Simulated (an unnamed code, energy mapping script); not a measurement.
# EuAl4: energy mapping under LDA+U (1.2 eV), part 2 of 3

Wanted: the magnetic order of EuAl4, its couplings and an estimate of its ordering temperature, by LDA+U (1.2 eV).

LDA with U = 1.2 eV on Eu f, ortho-atomic projectors; plane waves, U on orthogonalised atomic orbitals unless named otherwise, collinear spin, no spin–orbit coupling.

So far. Step 4 (Order 1: parallel, cell A of 10 atoms): The run ends ferromagnetic.

**5. Compensated +− start in cell A (10 atoms)**

This order reverses 2 of the 4 neighbours at 4.34 Å, 4 of the 4 neighbours at 6.13 Å and 4 of the 8 neighbours at 6.38 Å, counted for an average magnetic atom.

File input.yaml:

```yaml
crystal:
  lattice:
    - [4.3358721, 0.0, 0.0]
    - [-2.16793605, 2.16793605, 5.59596076]
    - [0.0, -8.6717442, 0.0]
  atoms:
    - { symbol: Eu, position: [0.0, 0.0, 0.5], spin: 7.0 }
    - { symbol: Eu, position: [0.0, 0.0, 0.0], spin: -7.0 }
    - { symbol: Al, position: [0.25, 0.5, 0.375] }
    - { symbol: Al, position: [0.25, 0.5, 0.875] }
    - { symbol: Al, position: [0.75, 0.5, 0.625] }
    - { symbol: Al, position: [0.75, 0.5, 0.125] }
    - { symbol: Al, position: [0.61421814, 0.22843628, 0.80710907] }
    - { symbol: Al, position: [0.61421814, 0.22843628, 0.30710907] }
    - { symbol: Al, position: [0.38578186, 0.77156372, 0.69289093] }
    - { symbol: Al, position: [0.38578186, 0.77156372, 0.19289093] }
magnetization:
  spin_polarized: true
kpoints:
  mp_grid: { grid: [7, 7, 4] }
hamiltonian:
  xc: lda
  hubbard:
    sites:
      - { species: Eu, l: f, u_eff: 1.2 }
      - { site: 0, l: f, u_eff: 1.2, starting_ns: [{ spin: up, occupation_matrix: eu1_major }, { spin: down, occupation_matrix: eu1_minor }] }
      - { site: 1, l: f, u_eff: 1.2, starting_ns: [{ spin: up, occupation_matrix: eu1_minor }, { spin: down, occupation_matrix: eu1_major }] }
    projectors: ortho-atomic
    occupation_matrices:
      eu1_major:
        matrix:
          - [0.983, 0.0, 0.0, 0.0, 0.0, 0.0, 0.0]
          - [0.0, 0.975, 0.0, 0.0, 0.0, 0.0, 0.0]
          - [0.0, 0.0, 0.975, 0.0, 0.0, 0.0, 0.0]
          - [0.0, 0.0, 0.0, 0.975, 0.0, 0.0, 0.0]
          - [0.0, 0.0, 0.0, 0.0, 0.954, 0.0, 0.0]
          - [0.0, 0.0, 0.0, 0.0, 0.0, 0.974, 0.0]
          - [0.0, 0.0, 0.0, 0.0, 0.0, 0.0, 0.974]
      eu1_minor:
        matrix:
          - [0.002, 0.0, 0.0, 0.0, 0.0, 0.0, 0.0]
          - [0.0, 0.002, 0.0, 0.0, 0.0, 0.001, 0.0]
          - [0.0, 0.0, 0.002, 0.0, 0.0, 0.0, -0.001]
          - [0.0, 0.0, 0.0, 0.003, 0.0, 0.0, 0.0]
          - [0.0, 0.0, 0.0, 0.0, 0.003, 0.0, 0.0]
          - [0.0, 0.001, 0.0, 0.0, 0.0, 0.002, 0.0]
          - [0.0, 0.0, -0.001, 0.0, 0.0, 0.0, 0.002]
scf:
  occupations: { method: fermi_dirac, width: 0.1 }
output:
  eigenvalues: true
  write_density: true
  write_potential: true
  elf: true
  volumetric_format: npy
```

Run with:

```console
$ dft run input.yaml --threads 4 --pin off --max-ram 8192MiB --backend cpu --events-out ev --progress --plain --runs-dir out
```

Numbers of over 12 decimals in the logs are rounded to 6 here.

Log:

```text
[...]
Crystal: 10 atoms, lattice volume = 210.406 Å³
Basis set: ecut = 420 eV, 4115 PW (Γ)
Bands: 46, of which v1, the nominal top of the filled ones, is band 29 counted from 1 (28 counted from 0)
Symmetry: 4 space group operations
[...]
k-points: 60 of 196
[...]
Starting moments: Σ|m| = 14 μB on 2 of 10 sites
Starting magnetic order: antiferromagnet; a translation exchanges its spin sublattices: spin-degenerate at every k-point
[...]
SCF iter   1: F=—  HF=-21233.928777 eV  |F-HF|=—  |Δ(HF+E_count)|=         —  Δρ=1.75e-1 (↑1.75e-1 ↓1.75e-1)  dr2=5.27e0  dr2_m=5.80e1  M=0.000 μB ∫|m|=14.882 μB  β_m=1.00  ethr=3.10e-3  ⟨swp⟩=7.5  Hψ=14507  notcnv=0
[...]
SCF iter  19: F=-21237.034756 eV  HF=-21237.034756 eV  |F-HF|=4.99e-9  |Δ(HF+E_count)|=   8.37e-9  Δρ=1.17e-6 (↑1.17e-6 ↓1.17e-6)  dr2=6.84e-9  dr2_m=9.88e-10  M=0.000 μB ∫|m|=14.111 μB  ethr=1.31e-10  ⟨swp⟩=2.0  Hψ=6876  notcnv=0
SCF 1 converged in 19 iterations: F = -21237.034756 eV  dr2 = 6.84e-9
[...]
SCF converged after 19 iterations
[...]
Magnetization: 0.0000 μB (29.0000 up, 29.0000 down)
Absolute magnetization: 14.1138 μB (∫|ρ↑−ρ↓|, with the PAW one-centre terms)
[...]
Per-site moments (μB) at R_I (Å): [(6.803358, 1.370220), (-6.803358, 1.370220), (-0.00238523, 1.092098), (0.00238523, 1.092098), (-0.00238523, 1.092098), (0.00238523, 1.092098), (-0.000460881, 1.054614), (0.000460881, 1.054614), (0.000460881, 1.054614), (-0.000460881, 1.054614)]
Free energy (F): -21237.034756 eV
[...]
Internal energy: -21236.905839 eV  (E = F + TS)
E sigma→0 (E₀):  -21236.970298 eV
Entropy (-TS):   -0.128917 eV (-12.892 meV/atom)
Fermi energy:    8.289973 eV
[...]
--- Specified on-site occupations, and those of the state reported ---
  electrons in the specified blocks: 13.6520 specified, 13.6684 found
[...]
--- Band table (eV; the first three rows and the last of 120) ---
  k-point 0 ↑: bands = [... 25 lower, 7.6259, 7.7575, 7.8805, 7.9703, 8.1361, 8.8999, 8.9117, 8.9372, ... 13 higher]
  k-point 1 ↑: bands = [... 25 lower, 7.6151, 7.6498, 7.9631, 8.0003, 8.3326, 8.6401, 9.0550, 9.2918, ... 13 higher]
  k-point 2 ↑: bands = [... 25 lower, 7.6434, 7.6676, 7.9709, 8.0569, 8.2783, 8.2968, 9.4736, 9.8524, ... 13 higher]
  k-point 59 ↓: bands = [... 25 lower, 7.6192, 7.6345, 7.6383, 7.6538, 8.8358, 9.0413, 9.1991, 9.5455, ... 13 higher]
Occupation matrices written to <dir>
```

Run time: 27 s. Hardware: 4 threads of Arm Neoverse V1, shared host; peak memory 1.3 GiB; 1.7 min of CPU time.

Spin moment in the sphere by atom:

```tsv
atom	spin moment in the sphere (μB)
Eu1	6.80
Eu2	-6.80
Al3	0.00
Al4	0.00
Al5	0.00
Al6	0.00
Al7	0.00
Al8	0.00
Al9	0.00
Al10	0.00
```

The run ends antiferromagnetic, 6.40 meV a magnetic atom above the parallel order of its cell (energies taken at zero occupation width, not the printed F).

Spin density in the ac plane at fractional y = 0.500, with atoms of Al within 0.2 Å of it.

Ten even steps from '_' (-1.27 × 1e-3 e/Å³) to '@' (1.27 × 1e-3 e/Å³), each cell a mean:
```
**##@@@@@@%%##****######****
**############**++++****++++
++**++++++****++++++++++++++
++++++++++++++++++++++++++++
==----------==++**********++
==--::....::--++**##%%####**
==--::::::----++**########**
====--------====++++++++++++
============================
==============--------------
------::----==--::..__....::
----..__..::----::______..::
--::______..::----::::::----
--::::::::::::--====----====
==--======----==============
============================
++**********++==----------==
++**##%%%%##**==--::..::::--
++**######****==--::::::::--
++++********++++============
++++++++++++++++++++++++++++
++++++++++++++**************
******##****++**##%%@@%%%%##
****%%@@%%##****##@@@@@@%%##
```
Columns run along a (4.3 Å), rows up along c (8.7 Å). Atoms in or near the plane, at fractional coordinates: Al at (0.25, 0.38), Al at (0.25, 0.88), Al at (0.75, 0.62), Al at (0.75, 0.12).

ELF in the ac plane at fractional y = 0.500, with atoms of Al within 0.2 Å of it. It is the smooth field of the valence electrons, not physical close to the nuclei.

Ten even steps from '_' (0.06) to '@' (0.59), each cell a mean:
```
@@@@%%****@@@@@@%%%%%%%%%%%%
@@##..____--%%@@%%******##%%
@@==__::..__**@@%%**++++**%%
@@++__..__..##@@%%**++++##%%
@@@@++::--##@@@@%%########%%
@@@@@@@@@@@@@@@@@@@@@@@@@@@@
@@%%%%%%%%%%%%@@@@%%****@@@@
@@%%******##%%@@##..____--%%
@@%%**++++**%%@@==__::..__**
@@%%**++++**%%@@++__..__..##
@@%%########%%@@@@++::--##@@
@@@@@@@@@@@@@@@@@@@@@@@@@@@@
@@@@%%****@@@@@@%%%%%%%%%%%%
@@##..____--%%@@%%******##%%
@@==__::..__**@@%%**++++**%%
@@++__..__..##@@%%**++++##%%
@@@@++::--##@@@@%%########%%
@@@@@@@@@@@@@@@@@@@@@@@@@@@@
@@%%%%%%%%%%%%@@@@%%****@@@@
@@%%******##%%@@##..____--%%
@@%%**++++**%%@@==__::..__**
@@%%**++++**%%@@++__..__..##
@@%%########%%@@@@++::--##@@
@@@@@@@@@@@@@@@@@@@@@@@@@@@@
```
Columns run along a (4.3 Å), rows up along c (8.7 Å). Atoms in or near the plane, at fractional coordinates: Al at (0.25, 0.38), Al at (0.25, 0.88), Al at (0.75, 0.62), Al at (0.75, 0.12).

**6. Run 3 (parallel; cell B, 10 atoms)**

The parallel order again, as the reference for this cell.

This run holds the same structure in another cell (a 4.336 → 6.132 Å, b 6.381 → 6.132 Å, c 8.672 → 6.381 Å, α 109.9 → 90.0°, β 90.0 → 118.7°, γ 109.9 → 90.0°).

File input.yaml:

```yaml
crystal:
  lattice:
    - [-4.3358721, 4.3358721, 0.0]
    - [4.3358721, 4.3358721, 0.0]
    - [2.16793605, -2.16793605, -5.59596076]
  atoms:
    - { symbol: Eu, position: [0.0, 0.0, 0.0], spin: 7.0 }
    - { symbol: Eu, position: [0.5, 0.5, 0.0], spin: 7.0 }
    - { symbol: Al, position: [0.0, 0.25, 0.5] }
    - { symbol: Al, position: [0.5, 0.75, 0.5] }
    - { symbol: Al, position: [0.5, 0.25, 0.5] }
    - { symbol: Al, position: [0.0, 0.75, 0.5] }
    - { symbol: Al, position: [0.38578186, 0.0, 0.77156372] }
    - { symbol: Al, position: [0.88578186, 0.5, 0.77156372] }
    - { symbol: Al, position: [0.61421814, 0.0, 0.22843628] }
    - { symbol: Al, position: [0.11421814, 0.5, 0.22843628] }
magnetization:
  spin_polarized: true
kpoints:
  mp_grid: { grid: [5, 5, 5] }
hamiltonian:
  xc: lda
  hubbard:
    sites:
      - { species: Eu, l: f, u_eff: 1.2 }
      - { site: 0, l: f, u_eff: 1.2, starting_ns: [{ spin: up, occupation_matrix: eu1_major }, { spin: down, occupation_matrix: eu1_minor }] }
      - { site: 1, l: f, u_eff: 1.2, starting_ns: [{ spin: up, occupation_matrix: eu1_major }, { spin: down, occupation_matrix: eu1_minor }] }
    projectors: ortho-atomic
    occupation_matrices:
      eu1_major:
        matrix:
          - [0.983, 0.0, 0.0, 0.0, 0.0, 0.0, 0.0]
          - [0.0, 0.975, 0.0, 0.0, 0.0, 0.0, 0.0]
          - [0.0, 0.0, 0.975, 0.0, 0.0, 0.0, 0.0]
          - [0.0, 0.0, 0.0, 0.975, 0.0, 0.0, 0.0]
          - [0.0, 0.0, 0.0, 0.0, 0.954, 0.0, 0.0]
          - [0.0, 0.0, 0.0, 0.0, 0.0, 0.974, 0.0]
          - [0.0, 0.0, 0.0, 0.0, 0.0, 0.0, 0.974]
      eu1_minor:
        matrix:
          - [0.002, 0.0, 0.0, 0.0, 0.0, 0.0, 0.0]
          - [0.0, 0.002, 0.0, 0.0, 0.0, 0.001, 0.0]
          - [0.0, 0.0, 0.002, 0.0, 0.0, 0.0, -0.001]
          - [0.0, 0.0, 0.0, 0.003, 0.0, 0.0, 0.0]
          - [0.0, 0.0, 0.0, 0.0, 0.003, 0.0, 0.0]
          - [0.0, 0.001, 0.0, 0.0, 0.0, 0.002, 0.0]
          - [0.0, 0.0, -0.001, 0.0, 0.0, 0.0, 0.002]
scf:
  occupations: { method: fermi_dirac, width: 0.1 }
output:
  eigenvalues: true
```

Log:

```text
[...]
Crystal: 10 atoms, lattice volume = 210.406 Å³
Basis set: ecut = 420 eV, 4141 PW (Γ)
Bands: 46, of which v1, the nominal top of the filled ones, is band 29 counted from 1 (28 counted from 0)
Symmetry: 16 space group operations
[...]
k-points: 27 of 125
[...]
Starting moments: Σ|m| = 14 μB on 2 of 10 sites
[...]
k-point 0 ↑: bands = [... 25 lower, 7.5555, 7.5700, 7.5986, 7.5996, 7.6045, 7.6140, 7.6163, 7.6231, ... 13 higher]
  k-point 1 ↑: bands = [... 25 lower, 7.5621, 7.5668, 7.5983, 7.6147, 7.6157, 7.6205, 7.6233, 7.6236, ... 13 higher]
  k-point 2 ↑: bands = [... 25 lower, 7.5547, 7.5581, 7.5686, 7.6146, 7.6159, 7.6165, 7.6279, 7.6291, ... 13 higher]
  k-point 26 ↓: bands = [... 25 lower, 9.6951, 9.8482, 10.4511, 10.4535, 10.5090, 10.5889, 11.5519, 11.6886, ... 13 higher]
Occupation matrices written to <dir>
[key lines of the parts left out:]
SCF converged after 18 iterations
Magnetization: 13.9394 μB (35.9697 up, 22.0303 down)
Free energy (F): -21237.018499 eV
Fermi energy:    8.314262 eV
```

The job ended after 19 s (4 threads; peak memory 0.94 GiB).

The run ends ferromagnetic. For each magnetic atom its energy differs from the parallel run of the first cell by 18.01 meV, an error that one common reference would have brought in.

**7. Compensated +− start in cell B (10 atoms)**

This order reverses 4 of the 4 neighbours at 4.34 Å, 0 of the 4 neighbours at 6.13 Å and 4 of the 8 neighbours at 6.38 Å, counted for an average magnetic atom.

input.yaml: that of step 6 with these lines changed.

```diff
@@ -7,3 +7,3 @@
     - { symbol: Eu, position: [0.0, 0.0, 0.0], spin: 7.0 }
-    - { symbol: Eu, position: [0.5, 0.5, 0.0], spin: 7.0 }
+    - { symbol: Eu, position: [0.5, 0.5, 0.0], spin: -7.0 }
     - { symbol: Al, position: [0.0, 0.25, 0.5] }
@@ -26,3 +26,3 @@
       - { site: 0, l: f, u_eff: 1.2, starting_ns: [{ spin: up, occupation_matrix: eu1_major }, { spin: down, occupation_matrix: eu1_minor }] }
-      - { site: 1, l: f, u_eff: 1.2, starting_ns: [{ spin: up, occupation_matrix: eu1_major }, { spin: down, occupation_matrix: eu1_minor }] }
+      - { site: 1, l: f, u_eff: 1.2, starting_ns: [{ spin: up, occupation_matrix: eu1_minor }, { spin: down, occupation_matrix: eu1_major }] }
     projectors: ortho-atomic
```

Log:

```text
[...]
Crystal: 10 atoms, lattice volume = 210.406 Å³
Basis set: ecut = 420 eV, 4141 PW (Γ)
Bands: 46, of which v1, the nominal top of the filled ones, is band 29 counted from 1 (28 counted from 0)
Symmetry: 8 space group operations
[...]
k-points: 27 of 125
[...]
Starting moments: Σ|m| = 14 μB on 2 of 10 sites
[...]
k-point 0 ↑: bands = [... 25 lower, 7.5966, 7.6303, 7.6495, 7.8103, 8.8754, 8.9175, 8.9356, 9.0317, ... 13 higher]
  k-point 1 ↑: bands = [... 25 lower, 7.5991, 7.6050, 7.6239, 8.0636, 8.4443, 8.5604, 8.9690, 8.9837, ... 13 higher]
  k-point 2 ↑: bands = [... 25 lower, 7.6084, 7.6413, 7.6477, 7.9084, 8.4679, 9.0544, 9.0675, 9.8461, ... 13 higher]
  k-point 26 ↓: bands = [... 25 lower, 7.6055, 7.6074, 7.6575, 7.7301, 8.6670, 9.2370, 9.5113, 9.7367, ... 13 higher]
Occupation matrices written to <dir>
[key lines of the parts left out:]
SCF converged after 20 iterations
Magnetization: -0.0000 μB (29.0000 up, 29.0000 down)
Free energy (F): -21237.010682 eV
Fermi energy:    8.316606 eV
```

The job ended after 22 s (4 threads; peak memory 0.94 GiB).

The run ends antiferromagnetic, 5.17 meV a magnetic atom above the parallel order of its cell (energies taken at zero occupation width, not the printed F).

**8. Order 5: parallel, cell C of 10 atoms**

A new cell needs its own zero of energy.

This run holds the same structure in another cell (a 6.132 → 4.336 Å, b 6.132 → 4.336 Å, c 6.381 → 11.192 Å, β 118.7 → 90.0°).

File input.yaml:

```yaml
crystal:
  lattice:
    - [0.0, -4.3358721, 0.0]
    - [-4.3358721, 0.0, 0.0]
    - [0.0, 0.0, -11.19192152]
  atoms:
    - { symbol: Eu, position: [0.5, 0.5, 0.5], spin: 7.0 }
    - { symbol: Eu, position: [0.0, 0.0, 0.0], spin: 7.0 }
    - { symbol: Al, position: [0.0, 0.5, 0.25] }
    - { symbol: Al, position: [0.5, 0.0, 0.75] }
    - { symbol: Al, position: [0.5, 0.0, 0.25] }
    - { symbol: Al, position: [0.0, 0.5, 0.75] }
    - { symbol: Al, position: [0.5, 0.5, 0.88578186] }
    - { symbol: Al, position: [0.0, 0.0, 0.38578186] }
    - { symbol: Al, position: [0.5, 0.5, 0.11421814] }
    - { symbol: Al, position: [0.0, 0.0, 0.61421814] }
magnetization:
  spin_polarized: true
kpoints:
  mp_grid: { grid: [6, 6, 3] }
hamiltonian:
  xc: lda
  hubbard:
    sites:
      - { species: Eu, l: f, u_eff: 1.2 }
      - { site: 0, l: f, u_eff: 1.2, starting_ns: [{ spin: up, occupation_matrix: eu1_major }, { spin: down, occupation_matrix: eu1_minor }] }
      - { site: 1, l: f, u_eff: 1.2, starting_ns: [{ spin: up, occupation_matrix: eu1_major }, { spin: down, occupation_matrix: eu1_minor }] }
    projectors: ortho-atomic
    occupation_matrices:
      eu1_major:
        matrix:
          - [0.983, 0.0, 0.0, 0.0, 0.0, 0.0, 0.0]
          - [0.0, 0.975, 0.0, 0.0, 0.0, 0.0, 0.0]
          - [0.0, 0.0, 0.975, 0.0, 0.0, 0.0, 0.0]
          - [0.0, 0.0, 0.0, 0.975, 0.0, 0.0, 0.0]
          - [0.0, 0.0, 0.0, 0.0, 0.954, 0.0, 0.0]
          - [0.0, 0.0, 0.0, 0.0, 0.0, 0.974, 0.0]
          - [0.0, 0.0, 0.0, 0.0, 0.0, 0.0, 0.974]
      eu1_minor:
        matrix:
          - [0.002, 0.0, 0.0, 0.0, 0.0, 0.0, 0.0]
          - [0.0, 0.002, 0.0, 0.0, 0.0, 0.001, 0.0]
          - [0.0, 0.0, 0.002, 0.0, 0.0, 0.0, -0.001]
          - [0.0, 0.0, 0.0, 0.003, 0.0, 0.0, 0.0]
          - [0.0, 0.0, 0.0, 0.0, 0.003, 0.0, 0.0]
          - [0.0, 0.001, 0.0, 0.0, 0.0, 0.002, 0.0]
          - [0.0, 0.0, -0.001, 0.0, 0.0, 0.0, 0.002]
scf:
  occupations: { method: fermi_dirac, width: 0.1 }
output:
  eigenvalues: true
```

Log:

```text
[...]
Crystal: 10 atoms, lattice volume = 210.406 Å³
Basis set: ecut = 420 eV, 4133 PW (Γ)
Bands: 46, of which v1, the nominal top of the filled ones, is band 29 counted from 1 (28 counted from 0)
Symmetry: 32 space group operations
[...]
k-points: 20 of 108
[...]
Starting moments: Σ|m| = 14 μB on 2 of 10 sites
[...]
k-point 0 ↑: bands = [... 25 lower, 7.5253, 7.5253, 7.5958, 7.5958, 7.6003, 7.6088, 7.6161, 7.7291, ... 13 higher]
  k-point 1 ↑: bands = [... 25 lower, 7.5105, 7.5762, 7.5964, 7.6106, 7.6119, 7.6119, 7.6142, 7.6760, ... 13 higher]
  k-point 2 ↑: bands = [... 25 lower, 7.5392, 7.5811, 7.5968, 7.6003, 7.6024, 7.6189, 7.6220, 7.7234, ... 13 higher]
  k-point 19 ↓: bands = [... 25 lower, 10.1024, 10.7363, 10.7363, 10.9031, 10.9031, 12.6947, 12.6947, 12.9924, ... 13 higher]
Occupation matrices written to <dir>
[key lines of the parts left out:]
SCF converged after 18 iterations
Magnetization: 13.9487 μB (35.9744 up, 22.0256 down)
Free energy (F): -21237.087414 eV
Fermi energy:    8.278634 eV
```

Run time: 19 s. Hardware: 4 threads; peak memory 0.83 GiB.

The run ends ferromagnetic. For each magnetic atom its energy differs from the parallel run of the first cell by -22.71 meV, an error that one common reference would have brought in.

**9. Order 6: compensated +−, cell C of 10 atoms**

This order reverses 0 of the 4 neighbours at 4.34 Å, 0 of the 4 neighbours at 6.13 Å and 8 of the 8 neighbours at 6.38 Å, counted for an average magnetic atom.

input.yaml: that of step 8 with these lines changed.

```diff
@@ -7,3 +7,3 @@
     - { symbol: Eu, position: [0.5, 0.5, 0.5], spin: 7.0 }
-    - { symbol: Eu, position: [0.0, 0.0, 0.0], spin: 7.0 }
+    - { symbol: Eu, position: [0.0, 0.0, 0.0], spin: -7.0 }
     - { symbol: Al, position: [0.0, 0.5, 0.25] }
@@ -26,3 +26,3 @@
       - { site: 0, l: f, u_eff: 1.2, starting_ns: [{ spin: up, occupation_matrix: eu1_major }, { spin: down, occupation_matrix: eu1_minor }] }
-      - { site: 1, l: f, u_eff: 1.2, starting_ns: [{ spin: up, occupation_matrix: eu1_major }, { spin: down, occupation_matrix: eu1_minor }] }
+      - { site: 1, l: f, u_eff: 1.2, starting_ns: [{ spin: up, occupation_matrix: eu1_minor }, { spin: down, occupation_matrix: eu1_major }] }
     projectors: ortho-atomic
```

Log:

```text
[...]
Crystal: 10 atoms, lattice volume = 210.406 Å³
Basis set: ecut = 420 eV, 4133 PW (Γ)
Bands: 46, of which v1, the nominal top of the filled ones, is band 29 counted from 1 (28 counted from 0)
Symmetry: 16 space group operations
[...]
k-points: 20 of 108
[...]
Starting moments: Σ|m| = 14 μB on 2 of 10 sites
[...]
k-point 0 ↑: bands = [... 25 lower, 7.6617, 7.6617, 7.7423, 7.8702, 8.9178, 8.9287, 8.9287, 9.0735, ... 13 higher]
  k-point 1 ↑: bands = [... 25 lower, 7.6605, 7.6605, 8.0518, 8.3303, 8.5639, 8.9046, 8.9046, 9.0924, ... 13 higher]
  k-point 2 ↑: bands = [... 25 lower, 7.6598, 7.7112, 7.9218, 8.1984, 8.4187, 9.1255, 9.2137, 9.2525, ... 13 higher]
  k-point 19 ↓: bands = [... 25 lower, 7.6238, 7.6238, 7.6306, 7.6395, 7.9290, 8.3501, 10.0220, 10.0220, ... 13 higher]
Occupation matrices written to <dir>
[key lines of the parts left out:]
SCF converged after 18 iterations
Magnetization: 0.0000 μB (29.0000 up, 29.0000 down)
Free energy (F): -21237.080690 eV
Fermi energy:    8.273792 eV
```

The job ended after 17 s (4 threads; peak memory 0.86 GiB; 65 s of CPU time).

The run ends antiferromagnetic, 4.46 meV a magnetic atom above the parallel order of its cell (energies taken at zero occupation width, not the printed F).

[end of part 2 of 3]

[Logs and program files are shortened in this print: banners, set-up blocks, solver, clock and traceback lines can be left out without a mark of their own.]

[Logs are printed without paths, hosts, clocks, repeated set-up lines and the standing remarks that a program may print on its own settings, such as how far it seeks lower states.]

[Hosts, paths, dates, database ids (printed as entryN), source tags and the programs' standing remarks are cut or masked in the printed files.]

[Where a cell is said to come from a database of computed structures, the database is the Materials Project.]
